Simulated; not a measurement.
# Calculated records

**Pb(111) + 4 layers Y(0001) / 5.0 Å vacuum / Pb(111) under bias**

The cell holds 24 atoms: 20 Pb and 4 Y. Cell: a = 3.501 Å, b = 3.501 Å, c = 82.822 Å, α = 90.0°, β = 90.0°, γ = 120.0°. It derives from Pb and Y. Regions: left lead, 14 atoms (10 Pb and 4 Y); right lead, 10 atoms (10 Pb). Vacuum lies along c.

| Item | Value |
| --- | --- |
| method | plane-wave DFT, PBE, PAW files; density and current solved under bias between two reservoirs (Landauer), atoms on ideal sites; PAW set soft_1 (and 1 further level or step) |
| program | unnamed code |
| settings of one run | cutoff 420 eV, 6×6×1 k-mesh, Fermi-Dirac occupations, smearing width 0.1 eV, lead face Pb(111), overlayer Y(0001), overlayer layers 4, gap 5 A, plane to plane, PAW set soft 1 |
| cost | 1 run, 19 min in all on 4 threads of Arm Neoverse V1, shared host (the runs of this entry) |
| notes | The program’s warnings: xc potential rough in thin density. On every other k-point the current differs by up to 3.9 % (at 0.5 V), a sign, though no proof, that the mesh serves. Spin-orbit coupling is left out, which matters for Pb. |
| conductance at 0 V | 2.3e14 S/m² |
| current density at -1 V | -1.51e14 A/m² |
| current density at -0.5 V | -9.35e13 A/m² |
| current density at 0.5 V | 1.13e14 A/m² |
| current density at 1 V | 1.89e14 A/m² |
| voltage drop at 1 V | 0.831 V |

The junction passes 1.9e14 A/m² at 1 V and has a conductance of 2.3e14 S/m² at 0 V. With 0.32 G0 per surface cell the junction lies between tunnelling and contact.

[Hosts, paths, dates, database ids (printed as entryN), source tags and the programs' standing remarks are cut or masked in the printed files.]
